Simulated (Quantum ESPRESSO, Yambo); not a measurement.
# WS2 (Tungstenite): Bethe-Salpeter spectra with Yambo, part 2 of 4

Wanted: excitons and ε₂ of WS2 (Tungstenite), with cost.

Quantum ESPRESSO 7.5 and Yambo 5.3.0; PBEsol and many-body steps on it, plane waves. Known limits of the many-body steps: not at the basis limit; no spin-orbit coupling; bindings not settled in the k mesh.

So far. Step 4 (Screening and self-energy, 4×4×4 mesh, 133 bands …): The gap on the mesh goes from 1.33 eV to 1.84 eV, a correction of +0.51 eV. Step 5 (Empty states on the mesh, 4×4×4 mesh, 25 bands): On this mesh the gap is 1.328 eV.

## Step 7: Excitons

Light makes an electron and a hole together. The Bethe-Salpeter equation adds their screened attraction and their exchange, in a window of bands around the gap.

This step: Bethe-Salpeter equation on PBEsol with a scissors shift, plane waves, norm-conserving pseudopotentials.

Contents of bse3.in:

```
optics
bss
bse
em1s
dipoles
rim_cut
RandQpts= 1000000
RandGvec= 1 RL
Chimod= "HARTREE"
BSKmod= "SEX"
BSEmod= "resonant"
BSSmod= "d"
BSENGexx= 20 Ry
BSENGBlk= 4 Ry
% BSEQptR
 1 | 1 |
%
% BSEBands
 9 | 17 |
%
% BEnRange
 0 | 5 | eV
%
% BDmRange
 0.1 | 0.1 | eV
%
BEnSteps= 101
% BLongDir
 1 | 0 | 0 |
%
% BndsRnXs
 5 | 25 |
%
NGsBlkXs= 4 Ry
% LongDrXs
 1 | 1 | 1 |
%
% KfnQP_E
 0.534 | 1.0 | 1.0 |
%
WRbsWF
FFTGvecs= 30 Ry
```

The run is started by

```console
> OMP_NUM_THREADS=1 mpirun -n 4 yambo -F bse3.in -J bse3 -C bse3 > bse3.log
```

Output:

```text
 Yambo, version 5.3.0

 [02] CORE Variables Setup
 =========================

  [... cell, symmetries and grids as in the set-up ...]

  [02.05] Energies & Occupations
  ==============================

  [X] === General ===
  [X] Electronic Temperature                        :  0.000000  0.000000 [eV K]
  [X] Bosonic    Temperature                        :  0.000000  0.000000 [eV K]
  [X] Finite Temperature mode                       : no
  [X] El. density                                   :  0.48843E+24 [cm-3]
  [X] Fermi Level                                   :  11.65913 [eV]

  [X] === Gaps and Widths ===
  [X] Conduction Band Min                           :  1.328492 [eV]
  [X] Valence Band Max                              :  0.000000 [eV]
  [X] Filled Bands                                  :  13
  [X] Empty Bands                                   :  14  25
  [X] Direct Gap                                    :  2.286223 [eV]
  [X] Direct Gap localized at k                     :  13
  [X] Indirect Gap                                  :  1.328492 [eV]
  [X] Indirect Gap between kpts                     :  13   2
  [X] Last valence band width                       :  1.747313 [eV]
  [X] 1st conduction band width                     :  0.957731 [eV]

 [03] Transferred momenta grid and indexing
 ==========================================

 [BZ sampling] Q-grid is User defined and/or read from the database

 IBZ Q-points                                      :  13
 BZ  Q-points                                      :   64

 K/Q-points units:
 rlu = crystal or reduced units; cc = cartesian coordinates; iku = interal k-units

 Q [ 1]         [rlu]:  0.000000  0.000000  0.000000
 Q [ 2]         [rlu]: -0.56222E-16 -0.56222E-16  0.25000
 Q [ 3]         [rlu]:  0.33238E-16  0.33238E-16 -0.50000
 Q [ 4]         [rlu]: -0.13172E-15  0.25000      0.25000
 Q [ 5]         [rlu]:  0.17593E-15  0.25000      0.50000
 Q [ 6]         [rlu]:  0.68985E-16  0.25000     -0.25000
 Q [ 7]         [rlu]: -0.57439E-16 -0.50000     -0.50000
 Q [ 8]         [rlu]:  0.250000  0.250000  0.250000
 Q [ 9]         [rlu]:  0.250000  0.250000  0.500000
 Q [10]         [rlu]:  0.250000  0.250000 -0.250000
 Q [11]         [rlu]:  0.250000  0.500000  0.500000
 Q [12]         [rlu]:  0.250000  0.500000  0.750000
 Q [13]         [rlu]: -0.500000 -0.500000 -0.500000

  [03.01] X + BSE indexes
  =======================

   [03.01.01] Sigma indexes
   ========================

 [04] Coloumb potential Random Integration (RIM)
 ===============================================

  [04.01] RIM initialization
  ==========================

  * Diagonal components only detected *

  8 x (sBL volume)        :  0.086314 [a.u.]
  sBZ random points       :  1000000
  Points outside the sBZ  :   7973991
  RL volume               :  0.690514 [a.u.]
  Integrated volume       :  0.692766 [a.u.]

  [04.02] RIM integrals
  =====================

  Gamma point sphere radius             :  0.080164 [a.u.]
  Points outside the sphere             :   807338
  [Int_sBZ(q=0) 1/q^2]*(Vol_sBZ)^(-1/3) =:  7.311716
                                 should be <:  7.795600

  Summary of Coulomb integrals for non-metallic bands |Q|[au] RIM/Bare

  Q [1] 0.100000E-4 0.937929 * Q [8] 0.134867 0.695428
  Q [13] 0.269734 0.898355 * Q [2] 0.307240 1.134037
  Q [4] 0.316953 1.112672 * Q [9] 0.353145 1.053700
  Q [11] 0.378022 1.033916 * Q [6] 0.526428 1.047368
  Q [5] 0.543429 1.038915 * Q [12] 0.591509 1.024150
  Q [10] 0.609527 1.035358 * Q [3] 0.614480 1.033907
  Q [7] 0.633907 1.028584

 [WARNING] [BS] User bands 9-17 break level degeneracy

 [05] External/Internal QP corrections
 =====================================

 [QP_apply] Action to be applied: USER defined scissor

  [05.01]  QP corrections report
  ==============================

  [K+QP] === General ===
  [K+QP] Electronic Temperature                     :  0.000000  0.000000 [eV K]
  [K+QP] Bosonic    Temperature                     :  0.000000  0.000000 [eV K]
[...]
[K+QP] Direct Gap localized at k                  :  13
  [K+QP] Indirect Gap                               :  1.862492 [eV]
  [K+QP] Indirect Gap between kpts                  :  13   2
  [K+QP] Last valence band width                    :  1.747313 [eV]
  [K+QP] 1st conduction band width                  :  0.957731 [eV]

  [coarse-grid] Minimum Bare Gap        [ev]:  1.328492
  [coarse-grid] Minimum Gap Correction  [ev]:  0.534000

  Eqp @ K [ 1]
  -74.63238 -38.89918 -38.71227 -38.71227 -15.69075 -13.66707  -7.71321  -3.57319
  -3.573190 -2.324458 -2.324457 -1.531476 -1.269998  2.729904  2.729904  3.046967
    3.04697   5.13604   8.19721   8.86607  10.37146  10.37147  12.31159  12.31161
   13.22366
  Eqp @ K [ 2]
  -74.62297 -38.89730 -38.86512 -38.75549 -14.70878 -13.38939  -6.69852  -5.29851
  -4.395786 -3.439006 -2.668938 -1.905098 -1.654551  1.862492  2.544873  3.376392
    3.90990   7.06831   8.58967   9.12627  10.30004  10.99627  12.33771  12.68266
   12.69427
  Eqp @ K [ 3]
[...]
14.36952
  Eqp @ K [ 4]
[...]
13.21510
  Eqp @ K [ 5]
[...]
12.93988
  Eqp @ K [ 6]
[...]
12.63809
  Eqp @ K [ 7]
[...]
Eqp @ K [ 8]
[...]
Eqp @ K [ 9]
[...]
15.37134
  -4.875576 -3.375530 -2.733398 -2.717281 -1.513687  2.351015  2.711327  3.020489
    4.15683   7.19914   8.50984   9.09607  10.80010  11.35834  12.14437  12.58064
   13.40395
     [... 4 further rows ...]
    2.91044   5.35866   8.67003  10.15776  10.15777  10.29485  11.71363  12.79846
   12.79847

 [06] Dipoles
 ============

  [06.01] Setup: observables and procedures
  =========================================

  [WARNING] [x,Vnl] slows the Dipoles computation. To neglect it rename the ns.kb_pp file

  [WARNING] [r,Vnl^pseudo] included in position and velocity dipoles.

  [WARNING] In case H contains other non local terms, these are neglected

 [07] Static Dielectric Matrix
 =============================

 [WR./bse3//ndb.em1s]------------------------------------------------------------
  Brillouin Zone Q/K grids (IBZ/BZ)                :   13   64   13   64
  RL vectors                                       :   999 [WF]
  Coulomb cutoff potential                         : none
  Electronic Temperature                           :  0.000000 [K]
  Bosonic    Temperature                           :  0.000000 [K]
  Static diel. fun.  energies                      : Perdew, Burke & Ernzerhof SOL(X)+Perdew, Burke & Ernzerhof SOL(C)
  wavefunctions                                    : Perdew, Burke & Ernzerhof SOL(X)+Perdew, Burke & Ernzerhof SOL(C)
  Global Gauge                                     : length
  X matrix size                                    :   49
  X band range                                     :   5  25
  X e/h energy range                               : -1.000000 -1.000000 [eV]
  X Time ordering                                  : T
  X Hxc Kernel                                     : HARTREE
  X Drude frequency                                :  0.000000  0.000000
  X poles                                          :  100.0000 [o/o]
  RL vectors in the sum                            :   999
  [r,Vnl] included                                 : yes
  Field direction                                  :  0.577350E-5  0.577350E-5  0.577350E-5
  BZ energy Double Grid                            : no
  BZ energy DbGd points                            : 0
  BZ Q point size factor                           : -1.000000
  X Optical Averaged directions                    : none

 [08] Bethe Salpeter Equation driver
 ===================================

  [08.01] Bethe Salpeter Equation @q1
  ===================================

   [08.01.01] Transition pre-analysis @q1
   ======================================

   [08.01.02] Transition Groups build-up @q1
   =========================================

   [BSK] Transition groups (total):  26
   [BSK] Size (resonant):  1280
   [BSK]         (total):  1280
   [BSK] N. of matrices :  1

   [08.01.03] Loading Dipoles @q1
   ==============================

   [08.01.04] Independent Particles properties @q1
   ===============================================

   ==========================================================

   [BSE] Exchange components :   563
   [BSE] Correlation components :    49   515

    [08.01.05.01] Screened interaction header I/O
    =============================================

    [08.01.05.02] Main kernel loop
    ==============================

    [08.01.05.03] Wave-Function Phases
    ==================================

    [BSE] WF phases found       :  71.29630 [o/o]

   [08.01.06] BSE solver(s) @q1
   ============================

   [08.01.07] Diago Solver @q1
   ===========================

 [11] Game Over & Game summary
```

Numbers from this step:

- transitions in the window: 1280
- direct gap of the transition levels: 2.820 eV
- lowest state: 2.499 eV
- first strong exciton (over a fiftieth of the strongest listed): 2.499 eV
- binding of the lowest state below the direct gap: 0.3214 eV
- Coulomb term of one mesh cell: 0.2821 eV

The binding is 1.1 times the screened Coulomb term of one mesh cell (0.28 eV), so it is not shown settled.

The lowest state lies at 2.499 eV, 0.321 eV under the direct gap.

Lines within 3 meV are set at the lowest of them, and the highest group, which the list may cut short, is left out. Lines of the exciton spectrum (strongest = 100):

| position (eV) | lines merged | strength, relative |
| --- | --- | --- |
| 2.499 | 1 | 2.4 |
| 2.502 | 1 | 0.5 |
| 2.606 | 2 | 43 |
| 2.885 | 2 | 0.0 |
| 2.902 | 2 | 100 |
| 2.912 | 2 | 1.5 |
| 2.917 | 1 | 0.0 |
| 2.939 | 2 | 53 |
| 2.951 | 1 | 0.0 |
| 3.083 | 2 | 15 |
| 3.127 | 2 | 0.0 |
| 3.177 | 2 | 2.1 |
| 3.184 | 2 | 78 |
| 3.196 | 1 | 0.0 |

Field along x; broadening 0.1 eV; transition window only. Limits: finite bands, cutoff and mesh; no spin-orbit coupling; exciton not shown settled in the k mesh. ε₂ against photon energy; read off at these points:

| photon energy (eV) | BSE | no electron-hole interaction |
| --- | --- | --- |
| 0.00 | 0.124 | 0.0916 |
| 0.15 | 0.135 | 0.0985 |
| 0.25 | 0.143 | 0.104 |
| 0.40 | 0.157 | 0.112 |
| 0.55 | 0.174 | 0.122 |
| 0.70 | 0.193 | 0.133 |
| 0.80 | 0.208 | 0.141 |
| 0.95 | 0.234 | 0.156 |
| 1.10 | 0.266 | 0.172 |
| 1.20 | 0.291 | 0.185 |
| 1.35 | 0.338 | 0.208 |
| 1.50 | 0.398 | 0.235 |
| 1.60 | 0.448 | 0.257 |
| 1.75 | 0.548 | 0.296 |
| 1.90 | 0.693 | 0.348 |
| 2.05 | 0.920 | 0.417 |
| 2.15 | 1.16 | 0.478 |
| 2.30 | 1.83 | 0.606 |
| 2.45 | 3.84 | 0.815 |
| 2.55 | 7.41 | 1.05 |
| 2.70 | 8.66 | 1.85 |
| 2.85 | 18.7 | 4.38 |
| 2.90 | 24.4 | 5.35 |
| 2.95 | 23.6 | 5.42 |
| 3.10 | 17.3 | 7.50 |
| 3.25 | 19.9 | 13.6 |
| 3.40 | 26.3 | 12.1 |
| 3.45 | 28.5 | 15.1 |
| 3.50 | 22.6 | 20.7 |
| 3.65 | 9.87 | 14.5 |
| 3.80 | 14.2 | 13.9 |
| 3.90 | 20.3 | 19.8 |
| 4.05 | 14.6 | 16.6 |
| 4.20 | 15.1 | 14.2 |
| 4.30 | 12.7 | 14.4 |
| 4.45 | 13.8 | 14.2 |
| 4.55 | 22.0 | 11.8 |
| 4.60 | 21.4 | 11.4 |
| 4.75 | 9.73 | 12.5 |
| 4.85 | 6.87 | 12.8 |
| 5.00 | 7.39 | 15.5 |

The program warns that the window of bands cuts a degenerate level, which breaks the symmetry of states and spectrum.

## Step 8: Triplet (no exchange term)

bse4.in, as its differences from bse3.in of step 7:

```diff
@@ -12,3 +12,3 @@
 BSSmod= "d"
-BSENGexx= 20 Ry
+BSENGexx= 1 RL
 BSENGBlk= 4 Ry
```

The run is started by

```console
> OMP_NUM_THREADS=1 mpirun -n 4 yambo -F bse4.in -J bse4,bse3_W -C bse4 > bse4.log
```

Output:

```text
 Yambo, version 5.3.0

 [02] CORE Variables Setup
 =========================

  [... cell, symmetries and grids as in the set-up ...]

  [02.05] Energies & Occupations
  ==============================

  [X] === General ===
  [X] Electronic Temperature                        :  0.000000  0.000000 [eV K]
  [X] Bosonic    Temperature                        :  0.000000  0.000000 [eV K]
  [X] Finite Temperature mode                       : no
  [X] El. density                                   :  0.48843E+24 [cm-3]
  [X] Fermi Level                                   :  11.65913 [eV]

  [X] === Gaps and Widths ===
  [X] Conduction Band Min                           :  1.328492 [eV]
  [X] Valence Band Max                              :  0.000000 [eV]
  [X] Filled Bands                                  :  13
  [X] Empty Bands                                   :  14  25
  [X] Direct Gap                                    :  2.286223 [eV]
  [X] Direct Gap localized at k                     :  13
  [X] Indirect Gap                                  :  1.328492 [eV]
  [X] Indirect Gap between kpts                     :  13   2
  [X] Last valence band width                       :  1.747313 [eV]
  [X] 1st conduction band width                     :  0.957731 [eV]

 [03] Transferred momenta grid and indexing
 ==========================================

 IBZ Q-points                                      :  13
 BZ  Q-points                                      :   64

 K/Q-points units:
 rlu = crystal or reduced units; cc = cartesian coordinates; iku = interal k-units

 Q [ 1]         [rlu]:  0.000000  0.000000  0.000000
 Q [ 2]         [rlu]: -0.56222E-16 -0.56222E-16  0.25000
 Q [ 3]         [rlu]:  0.33238E-16  0.33238E-16 -0.50000
[...]
[K+QP] === Gaps and Widths ===
  [K+QP] Conduction Band Min                        :  1.862492 [eV]
  [K+QP] Valence Band Max                           :  0.000000 [eV]
  [K+QP] Filled Bands                               :  13
  [K+QP] Empty Bands                                :  14  25
  [K+QP] Direct Gap                                 :  2.820223 [eV]
  [K+QP] Direct Gap localized at k                  :  13
  [K+QP] Indirect Gap                               :  1.862492 [eV]
  [K+QP] Indirect Gap between kpts                  :  13   2
  [K+QP] Last valence band width                    :  1.747313 [eV]
  [K+QP] 1st conduction band width                  :  0.957731 [eV]

  [coarse-grid] Minimum Bare Gap        [ev]:  1.328492
  [coarse-grid] Minimum Gap Correction  [ev]:  0.534000

  Eqp @ K [ 1]
  -74.63238 -38.89918 -38.71227 -38.71227 -15.69075 -13.66707  -7.71321  -3.57319
  -3.573190 -2.324458 -2.324457 -1.531476 -1.269998  2.729904  2.729904  3.046967
    3.04697   5.13604   8.19721   8.86607  10.37146  10.37147  12.31159  12.31161
   13.22366
  Eqp @ K [ 2]
[...]
12.69427
  Eqp @ K [ 3]
[...]
14.36952
[...]
Eqp @ K [ 8]
[...]
Eqp @ K [ 9]
[...]
4.15683   7.19914   8.50984   9.09607  10.80010  11.35834  12.14437  12.58064
   13.40395
     [... 4 further rows ...]
    2.91044   5.35866   8.67003  10.15776  10.15777  10.29485  11.71363  12.79846
   12.79847

 [06] Dipoles
 ============

  [06.01] Setup: observables and procedures
  =========================================

  [WARNING] [r,Vnl^pseudo] included in position and velocity dipoles.

  [WARNING] In case H contains other non local terms, these are neglected

 [07] Static Dielectric Matrix
 =============================

    [08.01.05.02] Main kernel loop
    ==============================

    [08.01.05.03] Wave-Function Phases
    ==================================

    [BSE] WF phases found       :  71.29630 [o/o]

   [08.01.06] BSE solver(s) @q1
   ============================

   [08.01.07] Diago Solver @q1
   ===========================

 [11] Game Over & Game summary
```

The lowest triplet lies at 2.474 eV; without spin-orbit coupling triplets are dark, so no spectrum is read.

The program warns that the window of bands cuts a degenerate level, which breaks the symmetry of states and spectrum.

## Step 9: Empty states on the mesh, 6×6×6 mesh, 25 bands

This step: Quantum ESPRESSO 7.5; DFT, PBEsol, plane waves, norm-conserving pseudopotentials.

Contents of pw.in:

```
&control
  calculation = 'nscf'
  prefix = 'x'
  outdir = 'o'
  pseudo_dir = 'pseudo'
/
&system
  ibrav = 0
  nat = 3
  ntyp = 2
  ecutwfc = 62.0
  nbnd = 25
  force_symmorphic = .true.
/
&electrons
  conv_thr = 1e-9
  electron_maxstep = 80
  diago_full_acc = .true.
  diago_thr_init = 5e-6
/
ATOMIC_SPECIES
  W 183.84 W.upf
  S 32.06 S.upf
CELL_PARAMETERS angstrom
  1.5790000000 0.9116360751 6.1633333333
  -1.5790000000 0.9116360751 6.1633333333
  -0.0000000000 -1.8232721501 6.1633333333
ATOMIC_POSITIONS crystal
  W 0.0006659083 0.0006659083 0.0006659083
  S 0.2495424176 0.2495424176 0.2495424176
  S 0.4184916740 0.4184916740 0.4184916740
K_POINTS automatic
  6 6 6 0 0 0
```

The run is started by

```console
> OMP_NUM_THREADS=1 mpirun -n 4 pw.x -nk 4 -in pw.in > pw.out
```

Output:

```text
[banner, memory and clock lines left out]
Program PWSCF v.7.5 starts

     Atomic positions and unit cell read from directory:
     o/x.save/

     Message from routine setup:
     using ibrav=0 with symmetry is DISCOURAGED, use correct ibrav instead

     G-vector sticks info

     bravais-lattice index     =            0
     lattice parameter (alat)  =      12.1460  a.u.
     unit-cell volume          =     359.2255 (a.u.)^3
     number of atoms/cell      =            3
     number of atomic types    =            2
     number of electrons       =        26.00
[...]
14.1721  16.2612  19.3223  19.9912  21.4966  21.4966  23.4367  23.4367
    24.3488

          k = 0.0000-0.3917 0.0579 (  2988 PWs)   bands (ev):

[...]
23.8665

          k = 0.0000-0.7834 0.1159 (  2956 PWs)   bands (ev):

[...]
6.5807   7.8161   9.3573   9.4323   9.6821  13.3261  13.6709  14.9624
    15.3436  17.6235  18.9084  19.3178  21.9557  22.6655  23.5505  23.9652
    24.3647

          k = 0.0000 1.1751-0.1738 (  2948 PWs)   bands (ev):

     [... further k-points ...]

     highest occupied, lowest unoccupied level (ev):    11.6591   12.6439

     XML data file, pseudopotentials, collected wavefunctions
```

Wall time 11 s (4 MPI ranks); peak memory 0.27 GiB; 46 s of CPU time.

This step gave:

- gap: 0.9847 eV
- k of the valence top: -0.5, -0.5, -0.5
- k of the conduction bottom: 0, 0.1667, -0.1667
- least direct gap: 1.877 eV
- k points computed: 32
- lowest point of the top converged band, above the valence top: 11.85 eV

On this mesh the gap is 0.985 eV.

## Step 10: Conversion and set-up

This step: Yambo 5.3.0; conversion and set-up on PBEsol, plane waves, norm-conserving pseudopotentials.

The run is started by

```console
> (cd o/x.save; p2y > p2y.log; mv SAVE ../..); yambo > setup.log
```

Output:

```text
 Yambo, version 5.3.0

 [02] CORE Variables Setup
 =========================

  [02.01] Unit cells
  ==================

  Cell kind             :  Unknown
  Atoms in the cell     :  W  S
  number of W  atoms    :  1
  number of S  atoms    :  2

  List of atomic masses
  Mass of W     :  183.8400
  Mass of S     :  32.06000

  List of atomic coordinates    : [cc]
  W1       :  0.45786E-19  0.12584E-12  0.23268E-01  order 1
  S1       : -0.11426E-16  0.47157E-10   8.7193      order 2
  S2       : -0.25557E-16  0.79084E-10   14.623      order 3

[...]
Q [ 1]         [rlu]:  0.000000  0.000000  0.000000
 Q [ 2]         [rlu]: -0.58467E-16 -0.58467E-16  0.16667
 Q [ 3]         [rlu]: -0.89178E-16 -0.89178E-16  0.33333
[...]
Q [ 8]         [rlu]:  0.85217E-16  0.16667     -0.33333
 Q [ 9]         [rlu]:  0.64058E-16  0.16667     -0.16667
 Q [10]         [rlu]: -0.71376E-16  0.33333      0.33333
     [... 20 further rows ...]
 Q [31]         [rlu]:  0.333333  0.500000  0.666667
 Q [32]         [rlu]: -0.500000 -0.500000 -0.500000

  [03.01] X indexes
  =================

   [03.01.01] Sigma indexes
   ========================

 [06] Game Over & Game summary
```

(Continued in part 3 of 4.)

[Paths, hosts, dates, memory and timing lines, banners, echoed tables and standing remarks are left out of the program output.]

[Logs are printed without paths, hosts, clocks, repeated set-up lines and the standing remarks that a program may print on its own settings, such as how far it seeks lower states.]

[Runs of the session that timed out or met a known fault of the program may be left out.]

[Hosts, paths, dates, database ids (printed as entryN), source tags and the programs' standing remarks are cut or masked in the printed files.]
